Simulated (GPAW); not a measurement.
**STM contrast on 2H-TiI2 monolayer**

What would a tunnelling microscope show on 2H-TiI2 monolayer?

Method: GPAW, PAW setups; layer in a repeated cell with vacuum, relaxation of atoms and in-plane cell, in the first sound run; inputs show where later runs differ, in GPAW 26.7.0.

## (1) The structure

The cell holds 3 atoms: 2 I and 1 Ti. Its edges and angles: a = 3.865 Å, b = 3.865 Å, c = 17.798 Å, α = 90.0°, β = 90.0°, γ = 120.0°. Vacuum lies along c.

## (2) Relaxing the atoms

The atoms are relaxed first, since the surface dipole, and with it the work function, follows the positions of the outer layers.

The input, run.py:

```python
import json
import numpy as np
from ase import Atoms
from ase.filters import FrechetCellFilter
from ase.optimize import BFGS
from gpaw import GPAW, PW

slab = Atoms(
    ['I', 'Ti', 'I'],
    positions=[
        [-0.00000, 2.23144, 7.00000],
        [0.00000, 0.00000, 8.89884],
        [-0.00000, 2.23144, 10.79768]],
    cell=[[3.86496, 0.0, 0.0], [-1.93248, 3.34715, 0.0], [0.0, 0.0, 17.7977]],
    pbc=[True, True, True])

slab.calc = GPAW(mode=PW(600), xc='PBE', kpts={'size': (9, 9, 1), 'gamma': True},
                 occupations={'name': 'fermi-dirac', 'width': 0.05}, nbands='160%',
                 convergence={'density': 1e-05}, maxiter=200,
                 symmetry={'tolerance': 1e-3}, txt='slab.txt')
result = {}
# The in-plane cell is free; stress needs a cell that repeats along all three vectors
path = []
opt = BFGS(FrechetCellFilter(slab, mask=[1, 1, 0, 0, 0, 1]), maxstep=0.2)
opt.attach(lambda: path.append((slab.get_potential_energy(), slab.positions.tolist(), slab.get_forces().tolist())))
result['relaxed'] = bool(opt.run(fmax=0.02, steps=45))
result['path'] = path
result['cell'] = slab.cell.tolist()
print('in-plane lattice', slab.cell.cellpar().round(4)[[0, 1, 5]])
energy = slab.get_potential_energy()
fermi = slab.calc.get_fermi_level()
v = slab.calc.get_electrostatic_potential().mean((0, 1)) - fermi
n = slab.calc.get_pseudo_density().mean((0, 1))
L = slab.cell[2, 2]
z = np.arange(len(v)) * L / len(v)
low, high = slab.positions[:, 2].min(), slab.positions[:, 2].max()
below, above = np.interp([low - 4.8, high + 4.8], z, v)
slopes = [np.interp(x, z, np.gradient(v, z)) for x in (low - 4.8, high + 4.8)]
eps = np.array([[slab.calc.get_eigenvalues(k, s) for k in range(len(slab.calc.get_ibz_k_points()))]
                for s in range(slab.calc.get_number_of_spins())]) - fermi
top, bottom = eps[eps < 0].max(), eps[eps > 0].min()
dipole = slab.get_dipole_moment()[2]
print(f'energy {energy:.4f} eV, Fermi level {fermi:.4f} eV, dipole {dipole:.5f} e A')
print(f'potential 4.8 A off the faces, from the Fermi level: lower {below:.4f} eV, upper {above:.4f} eV')
print(f'slope of the potential there: lower {slopes[0]:.5f}, upper {slopes[1]:.5f} eV/A')
print(f'nearest levels on the mesh: {top:.4f} and {bottom:.4f} eV')
print('magnetic moment', round(slab.get_magnetic_moment(), 3))
result.update(energy=energy, fermi=fermi, dipole=dipole, below=below, above=above, slopes=slopes, edges=[top, bottom],
              z=z.tolist(), v=v.tolist(), n=n.tolist(), positions=slab.positions.tolist(),
              forces=slab.get_forces(apply_constraint=False).tolist(), moments=slab.get_magnetic_moments().tolist())
json.dump(result, open('result.json', 'w'))
```

Command:

```bash
$ OMP_NUM_THREADS=1 OPENBLAS_NUM_THREADS=1 python run.py
```

What it wrote:

```text
Step          Energy          fmax
BFGS:    0      -11.527383        0.715299
BFGS:    1      -11.552402        0.642318
BFGS:    2      -11.635535        0.163251
BFGS:    3      -11.640654        0.028133
BFGS:    4      -11.640615        0.007875
in-plane lattice [  3.7655   3.7655 120.    ]
energy -11.6405 eV, Fermi level 0.8350 eV, dipole -0.00010 e A
potential 4.8 A off the faces, from the Fermi level: lower 3.3837 eV, upper 3.3847 eV
slope of the potential there: lower -0.00051, upper 0.00008 eV/A
nearest levels on the mesh: -0.2893 and 0.3876 eV
magnetic moment 0.0
```

Elapsed: 2.9 min, on 1 thread of Arm Neoverse V2, shared host; peak memory 0.38 GiB.

Numbers from this step:

| Quantity | Value |
| --- | --- |
| dipole along the normal | -9.85e-5 e·Å |
| levels nearest the Fermi level on the mesh | -0.2893, 0.3876 eV from the Fermi level |

Electrostatic potential energy of an electron (without an applied field's), less the Fermi level, planar mean against z:

```tsv
z (Å)	electrostatic potential energy of an electron (without an applied field's), less the Fermi level, planar mean (eV)
0.0	3.38
0.5	3.38
1.0	3.38
1.5	3.38
2.0	3.38
2.5	3.38
3.0	3.38
3.5	3.38
4.0	3.38
4.5	3.35
5.0	3.25
5.5	2.79
6.0	0.795
6.5	-6.79
7.0	-19.5
7.5	-12.1
8.0	-4.02
8.5	-7.66
9.0	-11.6
9.5	-5.01
10.0	-5.72
10.5	-17.5
11.0	-15.2
11.5	-2.62
12.0	1.95
12.5	3.05
13.0	3.31
13.5	3.37
14.0	3.38
14.5	3.38
15.0	3.38
15.5	3.38
16.0	3.38
16.5	3.38
17.0	3.38
17.5	3.38
```

Pseudo valence density, planar mean against z:

z (Å), pseudo valence density, planar mean (e/Å³) and a bar from the least value:
```
     0.00      0.000 
     0.51      0.000 
     1.02      0.000 
     1.36      0.000 
     1.86      0.000 
     2.37      0.000 
     2.88      0.000 
     3.39      0.000 
     3.73      0.000 
     4.24      0.001 
     4.75      0.003 
     5.25      0.014 
     5.76      0.061 ##
     6.27      0.215 ######
     6.61      0.311 #########
     7.12      0.156 #####
     7.63      0.355 ###########
     8.14      0.279 ########
     8.64      0.775 #######################
     8.98      0.995 ##############################
     9.49      0.346 ##########
    10.00      0.324 ##########
    10.51      0.234 #######
    11.02      0.266 ########
    11.36      0.282 #########
    11.87      0.096 ###
    12.37      0.023 #
    12.88      0.005 
    13.39      0.001 
    13.90      0.000 
    14.24      0.000 
    14.75      0.000 
    15.26      0.000 
    15.76      0.000 
    16.27      0.000 
    16.61      0.000 
    17.12      0.000 
    17.63      0.000
```

The relaxation lowered the energy of the cell by 0.113 eV (energies extrapolated to zero smearing; the optimiser's log prints free energies). The largest force left on a free atom is 0.0061 eV/Å.

## (3) Plane waves, PBE

With the geometry fixed, the planar mean of the potential gives the vacuum level on each side.

This step: GPAW, PAW setups; slab in vacuum (GPAW 26.7.0).

The cell differs from the one that the last finished run ended in (c 17.798 → 17.629 Å).

The input, run.py:

```python
import json
import numpy as np
from ase import Atoms
from ase.dft.stm import STM
from gpaw import GPAW, PW

slab = Atoms(
    ['I', 'Ti', 'I'],
    positions=[
        [-0.00000, 2.17401, 7.00000],
        [0.00000, 0.00000, 8.81434],
        [-0.00000, 2.17401, 10.62868]],
    cell=[[3.76548, -0.0, 0.0], [-1.88274, 3.261, 0.0], [0.0, 0.0, 17.6287]],
    pbc=[True, True, False])

slab.calc = GPAW(mode=PW(400), xc='PBE', kpts={'size': (9, 9, 1), 'gamma': True},
                 occupations={'name': 'fermi-dirac', 'width': 0.05}, nbands='160%',
                 convergence={'density': 1e-05}, maxiter=200,
                 poissonsolver={'dipolelayer': 'xy'},
                 symmetry={'tolerance': 1e-3}, txt='slab.txt')
result = {}
energy = slab.get_potential_energy()
fermi = slab.calc.get_fermi_level()
v = slab.calc.get_electrostatic_potential().mean((0, 1)) - fermi
n = slab.calc.get_pseudo_density().mean((0, 1))
L = slab.cell[2, 2]
z = np.arange(len(v)) * L / len(v)
low, high = slab.positions[:, 2].min(), slab.positions[:, 2].max()
below, above = np.interp([low - 4.8, high + 4.8], z, v)
slopes = [np.interp(x, z, np.gradient(v, z)) for x in (low - 4.8, high + 4.8)]
eps = np.array([[slab.calc.get_eigenvalues(k, s) for k in range(len(slab.calc.get_ibz_k_points()))]
                for s in range(slab.calc.get_number_of_spins())]) - fermi
top, bottom = eps[eps < 0].max(), eps[eps > 0].min()
dipole = slab.get_dipole_moment()[2]
print(f'energy {energy:.4f} eV, Fermi level {fermi:.4f} eV, dipole {dipole:.5f} e A')
print(f'potential 4.8 A off the faces, from the Fermi level: lower {below:.4f} eV, upper {above:.4f} eV')
print(f'slope of the potential there: lower {slopes[0]:.5f}, upper {slopes[1]:.5f} eV/A')
print(f'nearest levels on the mesh: {top:.4f} and {bottom:.4f} eV')
print('magnetic moment', round(slab.get_magnetic_moment(), 3))
result.update(energy=energy, fermi=fermi, dipole=dipole, below=below, above=above, slopes=slopes, edges=[top, bottom],
              z=z.tolist(), v=v.tolist(), n=n.tolist(), positions=slab.positions.tolist(),
              forces=slab.get_forces(apply_constraint=False).tolist(), moments=slab.get_magnetic_moments().tolist())

# Images need the states of the whole zone, up to time reversal
slab.calc = slab.calc.fixed_density(symmetry={'point_group': False}, txt='states.txt', nbands='250%',
                                    convergence={'bands': 'CBM+1.8'})
stm = STM(slab)
result['stm'] = []
for bias in [-2.0, -1.0, 1.5]:
    height = high + 3.5
    current = stm.get_averaged_current(bias, height)
    x, y, h = stm.scan(bias, current)
    i, f = divmod(height / L * stm.ldos.shape[2], 1)
    I = abs((1 - f) * stm.ldos[:, :, int(i)] + f * stm.ldos[:, :, int(i) + 1])
    print(f'bias {bias} V: mean current at 3.5 A {current:.4e}, corrugation {np.ptp(h):.4f} A')
    result['stm'].append(dict(bias=bias, current=current, h=(h - high).tolist(), I=I.tolist()))
json.dump(result, open('result.json', 'w'))
```

What it wrote:

```text
energy -11.5800 eV, Fermi level 0.8773 eV, dipole -0.00010 e A
potential 4.8 A off the faces, from the Fermi level: lower 3.3811 eV, upper 3.3849 eV
slope of the potential there: lower -0.00031, upper 0.00031 eV/A
nearest levels on the mesh: -0.2902 and 0.3874 eV
magnetic moment 0.0
bias -2.0 V: mean current at 3.5 A 1.1397e-05, corrugation 0.3486 A
bias -1.0 V: mean current at 3.5 A 1.1091e-05, corrugation 0.3439 A
bias 1.5 V: mean current at 3.5 A 1.3376e-04, corrugation 0.1050 A
```

Wall time 70 s (1 thread); peak memory 0.34 GiB.

Numbers from this step:

```yaml
dipole_along_the_normal: -1.03e-4 e·Å
levels_nearest_the_fermi_level_on_the_mesh: -0.2902, 0.3874 eV from the Fermi level
upper_work_function: 3.385 eV
lower_work_function: 3.381 eV
corrugation_minus_2: 0.3486 Å
corrugation_minus_1: 0.3439 Å
corrugation_1p5: 0.1050 Å
upper_ionisation_energy: 3.675 eV
```

Table of electrostatic potential energy of an electron (without an applied field's), less the Fermi level, planar mean by z:

```tsv
z (Å)	electrostatic potential energy of an electron (without an applied field's), less the Fermi level, planar mean (eV)
0.0	3.38
0.5	3.38
1.0	3.38
1.5	3.38
2.0	3.38
2.5	3.38
3.0	3.38
3.5	3.38
4.0	3.37
4.5	3.34
5.0	3.20
5.5	2.61
6.0	0.0735
6.5	-9.01
7.0	-19.9
7.5	-9.97
8.0	-3.91
8.5	-8.98
9.0	-10.7
9.5	-4.37
10.0	-7.16
10.5	-19.1
11.0	-12.8
11.5	-1.39
12.0	2.26
12.5	3.13
13.0	3.32
13.5	3.37
14.0	3.38
14.5	3.38
15.0	3.38
15.5	3.38
16.0	3.38
16.5	3.39
17.0	3.39
17.5	3.38
```

The pseudo valence density, planar mean by z:

z (Å), pseudo valence density, planar mean (e/Å³) and a bar from the least value:
```
     0.00       0.00 
     0.42       0.00 
     0.84       0.00 
     1.47       0.00 
     1.89       0.00 
     2.31       0.00 
     2.73       0.00 
     3.36       0.00 
     3.78       0.00 
     4.20       0.00 
     4.62       0.00 
     5.25       0.02 #
     5.67       0.06 ##
     6.09       0.17 ######
     6.51       0.31 ###########
     7.14       0.19 #######
     7.56       0.35 #############
     7.97       0.27 ##########
     8.39       0.52 ##################
     9.02       0.84 ##############################
     9.44       0.32 ###########
     9.86       0.31 ###########
    10.28       0.32 ###########
    10.91       0.26 #########
    11.33       0.26 #########
    11.75       0.10 ####
    12.17       0.03 #
    12.80       0.00 
    13.22       0.00 
    13.64       0.00 
    14.06       0.00 
    14.69       0.00 
    15.11       0.00 
    15.53       0.00 
    15.95       0.00 
    16.58       0.00 
    17.00       0.00 
    17.42       0.00
```

Tip height over the top atom over a1 and a2. Sample bias -2 V, constant current at the mean current 3.5 Å over the top atom.

Values in Å, 12 rows by 16 columns, each cell a mean:
```
3.31 3.35 3.40 3.45 3.50 3.54 3.56 3.57 3.57 3.56 3.53 3.48 3.43 3.38 3.34 3.31
3.37 3.41 3.46 3.51 3.55 3.58 3.59 3.60 3.59 3.57 3.54 3.49 3.43 3.39 3.35 3.34
3.44 3.48 3.53 3.57 3.60 3.61 3.62 3.61 3.60 3.57 3.54 3.49 3.44 3.40 3.38 3.40
3.48 3.53 3.57 3.60 3.61 3.62 3.62 3.61 3.60 3.57 3.52 3.48 3.44 3.42 3.42 3.44
3.53 3.57 3.59 3.61 3.62 3.62 3.61 3.60 3.58 3.55 3.51 3.48 3.45 3.44 3.47 3.50
3.55 3.57 3.59 3.60 3.61 3.60 3.59 3.58 3.55 3.52 3.50 3.47 3.46 3.47 3.49 3.52
3.54 3.55 3.57 3.57 3.57 3.56 3.55 3.54 3.51 3.49 3.48 3.47 3.47 3.48 3.50 3.52
3.50 3.51 3.52 3.52 3.52 3.51 3.50 3.50 3.49 3.48 3.47 3.47 3.47 3.48 3.49 3.50
3.45 3.44 3.44 3.44 3.45 3.45 3.45 3.46 3.46 3.47 3.47 3.47 3.46 3.45 3.45 3.45
3.39 3.38 3.38 3.40 3.40 3.42 3.43 3.45 3.47 3.48 3.48 3.47 3.45 3.43 3.41 3.40
3.32 3.32 3.34 3.36 3.39 3.43 3.47 3.49 3.51 3.51 3.50 3.48 3.44 3.40 3.37 3.34
3.28 3.30 3.35 3.39 3.43 3.47 3.51 3.53 3.54 3.53 3.51 3.48 3.44 3.40 3.35 3.31
```
Columns: a1 from 0 to 0.944; rows upwards: a2 from 0 to 0.944.

Local density of states summed over the bias window over a1 and a2. Sample bias -2 V, constant height 3.5 Å over the top atom.

Values in units of 1e-5 arbitrary, 12 rows by 16 columns, each cell a mean:
```
0.8 0.9 0.9 1.0 1.1 1.2 1.3 1.4 1.4 1.3 1.2 1.1 1.0 0.9 0.9 0.8
0.9 1.0 1.1 1.2 1.3 1.4 1.4 1.4 1.4 1.3 1.2 1.1 1.0 0.9 0.9 0.9
1.0 1.1 1.2 1.3 1.4 1.5 1.5 1.5 1.4 1.3 1.2 1.1 1.0 1.0 0.9 1.0
1.1 1.2 1.3 1.4 1.5 1.5 1.5 1.5 1.4 1.3 1.2 1.1 1.0 1.0 1.0 1.0
1.2 1.3 1.4 1.5 1.5 1.5 1.5 1.4 1.4 1.3 1.2 1.1 1.1 1.0 1.1 1.1
1.3 1.4 1.4 1.4 1.4 1.4 1.4 1.4 1.3 1.2 1.1 1.1 1.1 1.1 1.1 1.2
1.2 1.3 1.3 1.3 1.3 1.3 1.3 1.2 1.2 1.1 1.1 1.1 1.1 1.1 1.1 1.2
1.1 1.2 1.2 1.2 1.2 1.2 1.1 1.1 1.1 1.1 1.1 1.1 1.1 1.1 1.1 1.1
1.0 1.0 1.0 1.0 1.0 1.0 1.1 1.1 1.1 1.1 1.1 1.1 1.1 1.1 1.1 1.0
0.9 0.9 0.9 0.9 1.0 1.0 1.0 1.1 1.1 1.1 1.1 1.1 1.1 1.0 1.0 1.0
0.8 0.8 0.9 0.9 0.9 1.0 1.1 1.1 1.2 1.2 1.1 1.1 1.0 1.0 0.9 0.9
0.8 0.8 0.9 0.9 1.0 1.1 1.2 1.2 1.3 1.2 1.2 1.1 1.0 0.9 0.9 0.8
```
Columns: a1 from 0 to 0.944; rows upwards: a2 from 0 to 0.944.

Tip height over the top atom over a1 and a2. Sample bias -1 V, constant current at the mean current 3.5 Å over the top atom.

Values in Å, 12 rows by 16 columns, each cell a mean:
```
3.32 3.35 3.40 3.45 3.50 3.54 3.56 3.57 3.57 3.56 3.53 3.48 3.43 3.38 3.34 3.31
3.37 3.41 3.46 3.51 3.56 3.58 3.59 3.59 3.59 3.57 3.54 3.49 3.43 3.39 3.36 3.35
3.44 3.49 3.54 3.57 3.60 3.61 3.61 3.61 3.60 3.57 3.54 3.49 3.44 3.40 3.38 3.40
3.48 3.53 3.57 3.60 3.61 3.62 3.62 3.61 3.60 3.57 3.52 3.48 3.44 3.42 3.42 3.45
3.53 3.57 3.59 3.61 3.61 3.62 3.61 3.60 3.58 3.55 3.51 3.48 3.45 3.44 3.47 3.50
3.55 3.57 3.59 3.60 3.61 3.60 3.59 3.58 3.55 3.52 3.50 3.47 3.46 3.47 3.49 3.52
3.54 3.55 3.57 3.57 3.57 3.56 3.55 3.54 3.51 3.49 3.48 3.47 3.47 3.48 3.49 3.52
3.50 3.51 3.52 3.52 3.52 3.51 3.50 3.50 3.48 3.48 3.47 3.47 3.47 3.48 3.49 3.50
3.45 3.45 3.44 3.45 3.45 3.45 3.45 3.45 3.46 3.47 3.47 3.47 3.46 3.45 3.45 3.45
3.40 3.38 3.39 3.40 3.40 3.42 3.43 3.45 3.47 3.48 3.48 3.47 3.45 3.43 3.41 3.40
3.33 3.32 3.34 3.36 3.39 3.43 3.47 3.49 3.51 3.51 3.50 3.48 3.44 3.41 3.37 3.35
3.28 3.31 3.35 3.39 3.43 3.47 3.51 3.53 3.54 3.53 3.51 3.48 3.44 3.40 3.36 3.31
```
Columns: a1 from 0 to 0.944; rows upwards: a2 from 0 to 0.944.

(Part 1 of 2 ends here.)

[Logs are printed without paths, hosts, clocks, repeated set-up lines and the standing remarks that a program may print on its own settings, such as how far it seeks lower states.]

[Hosts, paths, dates, database ids (printed as entryN), source tags and the programs' standing remarks are cut or masked in the printed files.]
